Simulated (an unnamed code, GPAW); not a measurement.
# Polarising H/Al(100) with a field along the normal

The dipole of the cell at several fields, atoms fixed. What does the strongest field give, and what length does the slope stand for?

**Method.** GPAW 26.7.0, plane waves (500 eV), PAW setups, PBE, 11×11 mesh, a dipole layer in the vacuum; geometry relaxed without an applied field with the unnamed code. The cell's area is 8.20 Å², and e/ε0 = 180.95 V Å.

What came out, but for one run:

| field (V/Å) | dipole (e Å) |
| --- | --- |
| −0.2 | −0.0799 |
| −0.1 | −0.0379 |
| −0.05 | −0.0169 |
| 0.05 | 0.0252 |
| 0.1 | 0.0462 |
| 0.2 | 0.0884 |
| 0.3 | ? |

**Question.** What is the dipole at 0.3 V/Å?

A: A line through the 6 points has the slope α = 0.421 e Å per V/Å and the intercept p₀ = 0.0042 e Å (r.m.s. residual 5.0e−05). At 0.3 V/Å it gives p = 0.0042 + 0.421 × 0.3 = 0.1304 e Å; the run gives 0.1305 e Å, so the response stays linear to 0.1 % of the induced part. Dividing by ε0 and the area: α/(ε0 A) = 0.421 × 180.95 / 8.20 = 9.28 Å, against 7.13 Å between the outer nuclei.

**Limits.** This is the electronic response alone; ions that move would add to it in polar layers. No run was spin-polarised, so magnetic states weren't tested.

Measured cost (PBE, Al4H, 5 atoms), on shared hosts:

| program | run | k-mesh | cutoff | hardware | runs | wall time |
| --- | --- | --- | --- | --- | --- | --- |
| unnamed code | relaxation of atoms | 11×11×1 | 420 eV | 4 threads of AMD EPYC 9R14 (Zen 4) | 1 | 5.9 s |
